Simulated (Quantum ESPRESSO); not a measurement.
# Magnetic state of AlFe from several starts

Aim: find out which collinear order of AlFe costs least.

Calculated with Quantum ESPRESSO 7.5; LDA; plane waves with GBRV 1.5 LDA potentials, no spin-orbit coupling.

### Step 1. The starting structure

Symmetry: Pm-3m, No. 221, cubic system. The conventional cell has a = 2.910 Å, b = 2.910 Å, c = 2.910 Å, α = 90.00°, β = 90.00°, γ = 90.00°. Nearest to Al lie 8 Fe at 2.52 Å. Fe has 8 Al at 2.52 Å nearest. Farther neighbours are not listed.

The cell comes from the Crystallography Open Database.

### Step 2. Run 1 (ferro +)

The signs are those of the starting moments on the seeded atoms, the atoms that are given a moment.

ASE passes magmoms on as starting_magnetization. pw.x reads values of 1 or more as Bohr magnetons; where all are smaller, it reads them as fractions of the valence charge.

File pw.py:

```python
from ase import Atoms
from ase.calculators.espresso import Espresso, EspressoProfile

atoms = Atoms(['Al', 'Fe'],
    cell=[[2.91, 0.0, 0.0],
         [0.0, 2.91, 0.0],
         [0.0, 0.0, 2.91]],
    scaled_positions=[[0.0, 0.0, 0.0],
         [0.5, 0.5, 0.5]],
    pbc=True,
    magmoms=[0.0, 2.8])
input_data = {
    'control': {'calculation': 'scf', 'prefix': 'pwscf', 'outdir': './tmp', 'disk_io': 'nowf'},
    'system': {'ecutwfc': 40.0, 'ecutrho': 280.0, 'nbnd': 17, 'occupations': 'smearing', 'smearing': 'fd', 'degauss': 0.00734986, 'nspin': 2},
    'electrons': {'conv_thr': 4e-09, 'electron_maxstep': 150, 'mixing_beta': 0.3},
}
atoms.calc = Espresso(
    profile=EspressoProfile(command='mpirun -n 2 pw.x -nk 2', pseudo_dir='pseudo'),
    pseudopotentials={'Al': 'al_lda_v1.uspp.F.UPF', 'Fe': 'fe_lda_v1.5.uspp.F.UPF'},
    input_data=input_data,
    kpts=(10, 10, 10),
    koffset=(0, 0, 0))
atoms.get_potential_energy()
energy = atoms.calc.results['free_energy']
print(f'free energy: {energy:.6f} eV')
print('site moments (muB):', atoms.get_magnetic_moments().round(3))
```

File espresso.pwi:

```
&CONTROL
   calculation      = 'scf'
   outdir           = './tmp'
   prefix           = 'pwscf'
   disk_io          = 'nowf'
   pseudo_dir       = 'pseudo'
/
&SYSTEM
   nbnd             = 17
   ecutwfc          = 40.0
   ecutrho          = 280.0
   occupations      = 'smearing'
   degauss          = 0.00734986
   smearing         = 'fd'
   nspin            = 2
   starting_magnetization(1) = 0.0
   starting_magnetization(2) = 2.8
   ntyp             = 2
   nat              = 2
   ibrav            = 0
/
&ELECTRONS
   electron_maxstep = 150
   conv_thr         = 4e-09
   mixing_beta      = 0.3
/
&IONS
/
&CELL
/
&FCP
/
&RISM
/
ATOMIC_SPECIES
Al  26.9815385 al_lda_v1.uspp.F.UPF
Fe  55.845 fe_lda_v1.5.uspp.F.UPF

K_POINTS automatic
10 10 10  0 0 0

CELL_PARAMETERS angstrom
2.91000000000000 0.00000000000000 0.00000000000000
0.00000000000000 2.91000000000000 0.00000000000000
0.00000000000000 0.00000000000000 2.91000000000000

ATOMIC_POSITIONS angstrom
Al  0.0000000000 0.0000000000 0.0000000000  
Fe  1.4550000000 1.4550000000 1.4550000000
```

The run is started by

```bash
OMP_NUM_THREADS=1 python3 pw.py > pw.log
```

What it wrote:

```text
free energy: -3496.747911 eV
site moments (muB): [-0.027  0.751]

--- espresso.pwo ---
Program PWSCF v.7.5 starts

Warning: card &CELL ignored
Warning: card &FCP ignored
Warning: card &RISM ignored

     Message from routine setup:
     using ibrav=0 with symmetry is DISCOURAGED, use correct ibrav instead

     K-points division:     npool     =       2
     Subspace diagonalization in iterative solution of the eigenvalue problem:

     G-vector sticks info
     --------------------
     sticks:   dense  smooth     PW     G-vecs:    dense   smooth      PW
     Sum         673     385    129                13205     5695    1045

     Using Slab Decomposition

     bravais-lattice index     =            0
     lattice parameter (alat)  =       5.4991  a.u.
     unit-cell volume          =     166.2936 (a.u.)^3
     number of atoms/cell      =            2
     number of atomic types    =            2
     number of electrons       =        19.00
     number of Kohn-Sham states=           17
     kinetic-energy cutoff     =      40.0000  Ry
     charge density cutoff     =     280.0000  Ry
     scf convergence threshold =      4.0E-09
     mixing beta               =       0.3000
     number of iterations used =            8  plain     mixing
     Exchange-correlation=  SLA  PZ   NOGX NOGC
                           (   1   1   0   0   0   0   0)

     celldm(1)=   5.499103  celldm(2)=   0.000000  celldm(3)=   0.000000
     celldm(4)=   0.000000  celldm(5)=   0.000000  celldm(6)=   0.000000

     crystal axes: (cart. coord. in units of alat)
               a(1) = (   1.000000   0.000000   0.000000 )
               a(2) = (   0.000000   1.000000   0.000000 )
               a(3) = (   0.000000   0.000000   1.000000 )

     reciprocal axes: (cart. coord. in units 2 pi/alat)
               b(1) = (  1.000000  0.000000  0.000000 )
               b(2) = (  0.000000  1.000000  0.000000 )
               b(3) = (  0.000000  0.000000  1.000000 )

     PseudoPot. # 1 for Al read from file:
     al_lda_v1.uspp.F.UPF
     Pseudo is Ultrasoft + core correction, Zval =  3.0
     Generated by new atomic code, or converted to UPF format
     Using radial grid of  893 points,  3 beta functions with:
                l(1) =   0
                l(2) =   1
                l(3) =   2
     Q(r) pseudized with  8 coefficients,  rinner =    0.900   0.900   0.900
                                                       0.900   0.900

     PseudoPot. # 2 for Fe read from file:
     fe_lda_v1.5.uspp.F.UPF
     Pseudo is Ultrasoft + core correction, Zval = 16.0
     Generated by new atomic code, or converted to UPF format
     Using radial grid of  861 points,  6 beta functions with:
                l(1) =   0
                l(2) =   0
                l(3) =   1
                l(4) =   1
                l(5) =   2
                l(6) =   2
     Q(r) pseudized with  8 coefficients,  rinner =    1.000   1.000   1.000
                                                       1.000   1.000

     atomic species   valence    mass     pseudopotential
     Al                3.00    26.98154     Al( 1.00)
     Fe               16.00    55.84500     Fe( 1.00)

     Starting magnetic structure
     atomic species   magnetization
     Al              0.000
     Fe              0.175

     48 Sym. Ops., with inversion, found

   Cartesian axes

     site n.     atom                  positions (alat units)
         1        Al     tau(   1) = (   0.0000000   0.0000000   0.0000000  )
         2        Fe     tau(   2) = (   0.5000000   0.5000000   0.5000000  )

     number of k points=    56  Fermi-Dirac smearing, width (Ry)=  0.0073
                       cart. coord. in units 2pi/alat
        k(    1) = (   0.0000000   0.0000000   0.0000000), wk =   0.0010000
        k(    2) = (   0.0000000   0.0000000   0.1000000), wk =   0.0060000
        k(    3) = (   0.0000000   0.0000000   0.2000000), wk =   0.0060000
        k(    4) = (   0.0000000   0.0000000   0.3000000), wk =   0.0060000
        k(    5) = (   0.0000000   0.0000000   0.4000000), wk =   0.0060000
        [... 51 further k-points ...]

     Dense  grid:    13205 G-vectors     FFT dimensions: (  30,  30,  30)

     Smooth grid:     5695 G-vectors     FFT dimensions: (  24,  24,  24)

     Check: negative core charge=   -0.000029
     Generating pointlists ...
     new r_m :   0.3572 (alat units)  1.9645 (a.u.) for type    1
     new r_m :   0.3572 (alat units)  1.9645 (a.u.) for type    2

     Initial potential from superposition of free atoms

     starting charge      17.9978, renormalised to      19.0000
     Starting wfcs are   17 randomized atomic wfcs

     Self-consistent Calculation

     iteration #  1     ecut=    40.00 Ry     beta= 0.30
     Davidson diagonalization with overlap
     ethr =  1.00E-02,  avg # of iterations =  4.4

     total energy              =    -255.86634537 Ry
     estimated scf accuracy    <       3.53323470 Ry

     total magnetization       =     1.02 Bohr mag/cell
     absolute magnetization    =     1.35 Bohr mag/cell

     iteration #  2     ecut=    40.00 Ry     beta= 0.30
     Davidson diagonalization with overlap
     ethr =  1.00E-02,  avg # of iterations =  2.2

     total energy              =    -256.50170305 Ry
     estimated scf accuracy    <       4.34432275 Ry

     total magnetization       =     0.58 Bohr mag/cell
     absolute magnetization    =     0.88 Bohr mag/cell

     iteration #  3     ecut=    40.00 Ry     beta= 0.30
     Davidson diagonalization with overlap
     ethr =  1.00E-02,  avg # of iterations =  1.1

     total energy              =    -256.99206306 Ry
     estimated scf accuracy    <       0.03530583 Ry

     total magnetization       =     1.36 Bohr mag/cell
     absolute magnetization    =     1.61 Bohr mag/cell

     [... further iterations left out ...]

     iteration # 12     ecut=    40.00 Ry     beta= 0.30
     Davidson diagonalization with overlap
     ethr =  1.74E-09,  avg # of iterations =  2.2

     total energy              =    -257.00625328 Ry
     estimated scf accuracy    <       0.00000029 Ry

     total magnetization       =     0.72 Bohr mag/cell
     absolute magnetization    =     0.82 Bohr mag/cell

     iteration # 13     ecut=    40.00 Ry     beta= 0.30
     Davidson diagonalization with overlap
     ethr =  1.55E-09,  avg # of iterations =  2.0

     total energy              =    -257.00625356 Ry
     estimated scf accuracy    <       0.00000006 Ry

     total magnetization       =     0.72 Bohr mag/cell
     absolute magnetization    =     0.82 Bohr mag/cell

     iteration # 14     ecut=    40.00 Ry     beta= 0.30
     Davidson diagonalization with overlap
     ethr =  3.00E-10,  avg # of iterations =  1.2

     total energy              =    -257.00625357 Ry
     estimated scf accuracy    <          8.9E-09 Ry

     total magnetization       =     0.72 Bohr mag/cell
     absolute magnetization    =     0.82 Bohr mag/cell

     iteration # 15     ecut=    40.00 Ry     beta= 0.30
     Davidson diagonalization with overlap
     ethr =  4.67E-11,  avg # of iterations =  1.4

     Magnetic moment per site  (integrated on atomic sphere of radius R)
     atom   1 (R=0.357)  charge=  1.3226  magn= -0.0270
     atom   2 (R=0.357)  charge= 14.6338  magn=  0.7506

     End of self-consistent calculation

     Number of k-points >= 100: set verbosity='high' to print the bands.

     the Fermi energy is    13.0084 ev

!    total energy              =    -257.00625357 Ry
     estimated scf accuracy    <          1.3E-09 Ry
     smearing contrib. (-TS)   =      -0.00553133 Ry
     internal energy E=F+TS    =    -257.00072225 Ry

     The total energy is F=E-TS. E is the sum of the following terms:
     one-electron contribution =    -164.19259513 Ry
     hartree contribution      =      91.05423021 Ry
     xc contribution           =     -33.13419643 Ry
     ewald contribution        =    -150.72816090 Ry

     total magnetization       =     0.72 Bohr mag/cell
     absolute magnetization    =     0.82 Bohr mag/cell

     convergence has been achieved in  15 iterations

=------------------------------------------------------------------------------=
   JOB DONE.
=------------------------------------------------------------------------------=
```

Elapsed: 29 s, on 2 MPI ranks of Intel Xeon Platinum 8175M at 2.50GHz (Skylake/Cascade Lake), shared host; peak memory 0.26 GiB.

Spin moment in the atom's sphere by atom:

| atom | spin moment in the atom's sphere (μB) |
| --- | --- |
| Al1 | -0.027 |
| Fe2 | 0.751 |

Read from the output:

```yaml
smearing_term_ts: 0.07526 eV
magnetization: 0.719 μB
absolute_magnetization: 0.816 μB
final_state: ferromagnetic
```

### Step 3. Run 2 (antiferro q=(1/2,1/2,1/2) +−)

This order needs a doubled cell of 4 atoms. The wavevector q is in fractions of the reciprocal vectors of the crystal's primitive cell, as the cells of these inputs are built from it; moments change sign between cells as cos(2π q·R).

File pw.py:

```python
from ase import Atoms
from ase.calculators.espresso import Espresso, EspressoProfile

atoms = Atoms(['Al', 'Al', 'Fe', 'Fe'],
    cell=[[5.82, 0.0, 0.0],
         [2.91, 2.91, 0.0],
         [2.91, 0.0, 2.91]],
    scaled_positions=[[0.0, 0.0, 0.0],
         [0.5, 0.0, 0.0],
         [0.75, 0.5, 0.5],
         [0.25, 0.5, 0.5]],
    pbc=True,
    magmoms=[0.0, 0.0, 2.8, -2.8])
input_data = {
    'control': {'calculation': 'scf', 'prefix': 'pwscf', 'outdir': './tmp', 'disk_io': 'nowf'},
    'system': {'ecutwfc': 40.0, 'ecutrho': 280.0, 'nbnd': 27, 'occupations': 'smearing', 'smearing': 'fd', 'degauss': 0.00734986, 'nspin': 2},
    'electrons': {'conv_thr': 8e-09, 'electron_maxstep': 150, 'mixing_beta': 0.3},
}
atoms.calc = Espresso(
    profile=EspressoProfile(command='mpirun -n 2 pw.x -nk 2', pseudo_dir='pseudo'),
    pseudopotentials={'Al': 'al_lda_v1.uspp.F.UPF', 'Fe': 'fe_lda_v1.5.uspp.F.UPF'},
    input_data=input_data,
    kpts=(5, 10, 10),
    koffset=(0, 0, 0))
atoms.get_potential_energy()
energy = atoms.calc.results['free_energy']
print(f'free energy: {energy:.6f} eV')
print('site moments (muB):', atoms.get_magnetic_moments().round(3))
```

File espresso.pwi:

```
&CONTROL
   calculation      = 'scf'
   outdir           = './tmp'
   prefix           = 'pwscf'
   disk_io          = 'nowf'
   pseudo_dir       = 'pseudo'
/
&SYSTEM
   nbnd             = 27
   ecutwfc          = 40.0
   ecutrho          = 280.0
   occupations      = 'smearing'
   degauss          = 0.00734986
   smearing         = 'fd'
   nspin            = 2
   starting_magnetization(1) = 0.0
   starting_magnetization(2) = 2.8
   starting_magnetization(3) = -2.8
   ntyp             = 3
   nat              = 4
   ibrav            = 0
/
&ELECTRONS
   electron_maxstep = 150
   conv_thr         = 8e-09
   mixing_beta      = 0.3
/
&IONS
/
&CELL
/
&FCP
/
&RISM
/
ATOMIC_SPECIES
Al  26.9815385 al_lda_v1.uspp.F.UPF
Fe  55.845 fe_lda_v1.5.uspp.F.UPF
Fe1 55.845 fe_lda_v1.5.uspp.F.UPF

K_POINTS automatic
5 10 10  0 0 0

CELL_PARAMETERS angstrom
5.82000000000000 0.00000000000000 0.00000000000000
2.91000000000000 2.91000000000000 0.00000000000000
2.91000000000000 0.00000000000000 2.91000000000000

ATOMIC_POSITIONS angstrom
Al  0.0000000000 0.0000000000 0.0000000000  
Al  2.9100000000 0.0000000000 0.0000000000  
Fe  7.2750000000 1.4550000000 1.4550000000  
Fe1 4.3650000000 1.4550000000 1.4550000000
```

The run is started by

```bash
OMP_NUM_THREADS=1 python3 pw.py > pw.log
```

What it wrote:

```text
[banner, memory and clock lines left out]
free energy: -6993.455823 eV
site moments (muB): [ 0.  0. -0. -0.]

--- espresso.pwo ---
Program PWSCF v.7.5 starts

Warning: card &CELL ignored
Warning: card &FCP ignored
Warning: card &RISM ignored

     Message from routine setup:
     using ibrav=0 with symmetry is DISCOURAGED, use correct ibrav instead

     bravais-lattice index     =            0
     lattice parameter (alat)  =      10.9982  a.u.
     unit-cell volume          =     332.5872 (a.u.)^3
     number of atoms/cell      =            4
     number of atomic types    =            3
     number of electrons       =        38.00
     number of Kohn-Sham states=           27
     kinetic-energy cutoff     =      40.0000  Ry
     charge density cutoff     =     280.0000  Ry
     scf convergence threshold =      8.0E-09
     mixing beta               =       0.3000
     number of iterations used =            8  plain     mixing
     Exchange-correlation=  SLA  PZ   NOGX NOGC
                           (   1   1   0   0   0   0   0)

     celldm(1)=  10.998206  celldm(2)=   0.000000  celldm(3)=   0.000000
     celldm(4)=   0.000000  celldm(5)=   0.000000  celldm(6)=   0.000000

     crystal axes: (cart. coord. in units of alat)
               a(1) = (   1.000000   0.000000   0.000000 )
               a(2) = (   0.500000   0.500000   0.000000 )
               a(3) = (   0.500000   0.000000   0.500000 )

     reciprocal axes: (cart. coord. in units 2 pi/alat)
               b(1) = (  1.000000 -1.000000 -1.000000 )
               b(2) = (  0.000000  2.000000  0.000000 )
               b(3) = (  0.000000  0.000000  2.000000 )

     PseudoPot. # 1 for Al read from file:
     al_lda_v1.uspp.F.UPF
     Pseudo is Ultrasoft + core correction, Zval =  3.0

     PseudoPot. # 2 for Fe read from file:
     fe_lda_v1.5.uspp.F.UPF
     Pseudo is Ultrasoft + core correction, Zval = 16.0

     PseudoPot. # 3 for Fe read from file:
     fe_lda_v1.5.uspp.F.UPF
     Pseudo is Ultrasoft + core correction, Zval = 16.0

     atomic species   valence    mass     pseudopotential
     Al                3.00    26.98154     Al( 1.00)
     Fe               16.00    55.84500     Fe( 1.00)
     Fe1              16.00    55.84500     Fe( 1.00)

     Starting magnetic structure
     atomic species   magnetization
     Al              0.000
     Fe              0.175
     Fe1            -0.175

     48 Sym. Ops., with inversion, found (24 have fractional translation)

   Cartesian axes

     site n.     atom                  positions (alat units)
         1        Al     tau(   1) = (   0.0000000   0.0000000   0.0000000  )
         2        Al     tau(   2) = (   0.5000000   0.0000000   0.0000000  )
         3        Fe     tau(   3) = (   1.2500000   0.2500000   0.2500000  )
         4        Fe1    tau(   4) = (   0.7500000   0.2500000   0.2500000  )

     number of k points=    28  Fermi-Dirac smearing, width (Ry)=  0.0073
                       cart. coord. in units 2pi/alat
        k(    1) = (   0.0000000   0.0000000   0.0000000), wk =   0.0020000
        k(    2) = (   0.0000000   0.0000000   0.2000000), wk =   0.0120000
        k(    3) = (   0.0000000   0.0000000   0.4000000), wk =   0.0120000
        k(    4) = (   0.0000000   0.0000000   0.6000000), wk =   0.0120000
        k(    5) = (   0.0000000   0.0000000   0.8000000), wk =   0.0120000
        [... 23 further k-points ...]

     Dense  grid:    26301 G-vectors     FFT dimensions: (  60,  45,  45)

     Smooth grid:    11311 G-vectors     FFT dimensions: (  48,  32,  32)

     Check: negative core charge=   -0.000028
     Generating pointlists ...
     new r_m :   0.1786 (alat units)  1.9645 (a.u.) for type    1
     new r_m :   0.1786 (alat units)  1.9645 (a.u.) for type    2
     new r_m :   0.1786 (alat units)  1.9645 (a.u.) for type    3

     Initial potential from superposition of free atoms

     starting charge      35.9956, renormalised to      38.0000
     Starting wfcs are   34 randomized atomic wfcs

     Self-consistent Calculation

     iteration #  1     ecut=    40.00 Ry     beta= 0.30
     Davidson diagonalization with overlap
     ethr =  1.00E-02,  avg # of iterations =  3.5

     total energy              =    -511.87647551 Ry
     estimated scf accuracy    <       6.68713992 Ry

     total magnetization       =     0.00 Bohr mag/cell
     absolute magnetization    =     2.69 Bohr mag/cell

     iteration #  2     ecut=    40.00 Ry     beta= 0.30
     Davidson diagonalization with overlap
     ethr =  1.00E-02,  avg # of iterations =  3.0

     total energy              =    -513.07443474 Ry
     estimated scf accuracy    <       7.81020015 Ry

     total magnetization       =    -0.01 Bohr mag/cell
     absolute magnetization    =     1.66 Bohr mag/cell

     [... further iterations left out ...]

     iteration # 19     ecut=    40.00 Ry     beta= 0.30
     Davidson diagonalization with overlap
     ethr =  1.01E-10,  avg # of iterations =  2.9

     total energy              =    -514.00956727 Ry
     estimated scf accuracy    <       0.00000002 Ry

     total magnetization       =    -0.00 Bohr mag/cell
     absolute magnetization    =     0.00 Bohr mag/cell

     iteration # 20     ecut=    40.00 Ry     beta= 0.30
     Davidson diagonalization with overlap
     ethr =  4.32E-11,  avg # of iterations =  2.2

     Magnetic moment per site  (integrated on atomic sphere of radius R)
     atom   1 (R=0.179)  charge=  1.3222  magn=  0.0000
     atom   2 (R=0.179)  charge=  1.3222  magn=  0.0000
     atom   3 (R=0.179)  charge= 14.6370  magn= -0.0002
     atom   4 (R=0.179)  charge= 14.6369  magn= -0.0003

     End of self-consistent calculation

     [... lines left out ...]
     the Fermi energy is    12.8960 ev

!    total energy              =    -514.00956728 Ry
     estimated scf accuracy    <          1.3E-09 Ry
     smearing contrib. (-TS)   =      -0.01385300 Ry
     internal energy E=F+TS    =    -513.99571428 Ry

     The total energy is F=E-TS. E is the sum of the following terms:
     one-electron contribution =    -328.40769288 Ry
     hartree contribution      =     182.11460251 Ry
     xc contribution           =     -66.24630212 Ry
     ewald contribution        =    -301.45632179 Ry

     total magnetization       =    -0.00 Bohr mag/cell
     absolute magnetization    =     0.00 Bohr mag/cell

     convergence has been achieved in  20 iterations
```

Elapsed: 83 s, on 2 MPI ranks; peak memory 0.36 GiB.

Spin moment in the atom's sphere by atom:

| atom | spin moment in the atom's sphere (μB) |
| --- | --- |
| Al1 | 0.0000 |
| Al2 | 0.0000 |
| Fe3 | -0.0002 |
| Fe4 | -0.0003 |

Read from the output:

```yaml
smearing_term_ts: 0.1885 eV
magnetization: 0 μB
absolute_magnetization: 0 μB
final_state: non-magnetic
```

(Continued in part 2 of 2.)

[Logs and program files are shortened in this print: banners, set-up blocks, solver, clock and traceback lines can be left out without a mark of their own.]

[Logs are printed without paths, hosts, clocks, repeated set-up lines and the standing remarks that a program may print on its own settings, such as how far it seeks lower states.]

[Hosts, paths, dates, database ids (printed as entryN), source tags and the programs' standing remarks are cut or masked in the printed files.]

[Where a cell is said to come from a database of computed structures, the database is the Materials Project.]
